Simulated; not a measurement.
Computed results, one entry a study.

```
The Y2NF2 MXene bilayer (AA) between two gates
1.0
     3.46211    0.00000    0.00000
    -1.73106    2.99828    0.00000
     0.00000    0.00000   54.68942
F Y N
4 4 2
Direct
  0.33333 0.66667 0.39039
  0.66667 0.33333 0.48388
  0.33333 0.66667 0.51612
  0.66667 0.33333 0.60961
  0.66667 0.33333 0.41319
  0.33333 0.66667 0.46164
  0.66667 0.33333 0.53836
  0.33333 0.66667 0.58681
  0.00000 0.00000 0.43743
  0.00000 0.00000 0.56257
# method: plane-wave DFT, PBE-D3(BJ), built-in PAW (and 1 further level or step)
# program: unnamed code
# settings of one run: cutoff 420 eV, 36×36×1 k-mesh, Fermi-Dirac occupations, smearing width 0.05 eV, 2 layers, stack Y2NF2 MXene bilayer (AA), gates two, alike, added electrons 0, PAW set soft 2, distance from the layer to a gate 4 Å
# cost: 10 runs, 30 min in all on 4 threads of Arm Neoverse V2, shared host (the runs of this entry)
# notes: The program’s warnings: xc potential rough in thin density. The first relaxation ran with spin and lost its moment, and the later runs have none; other magnetic states were not tried. Spin-orbit coupling is left out. The MXene’s terminations sit over the metal atoms of its far layer; the site over carbon or nitrogen, which some compounds prefer, was not run.
# gap with uncharged gates: none
# gate voltage at 15×10¹³ holes per cm²: -5.43 V
# gate voltage at 15×10¹³ electrons per cm²: +5.31 V
# total capacitance near 11.5×10¹³ holes per cm²: 4.40 µF/cm²
```

[Logs are printed without paths, hosts, clocks, repeated set-up lines and the standing remarks that a program may print on its own settings, such as how far it seeks lower states.]

[Hosts, paths, dates, database ids (printed as entryN), source tags and the programs' standing remarks are cut or masked in the printed files.]

[Maps of the electrostatic potential energy from the program leave out the sawtooth potential of an applied field or a dipole correction, so their vacuum need not be flat; planar profiles and work functions include it.]
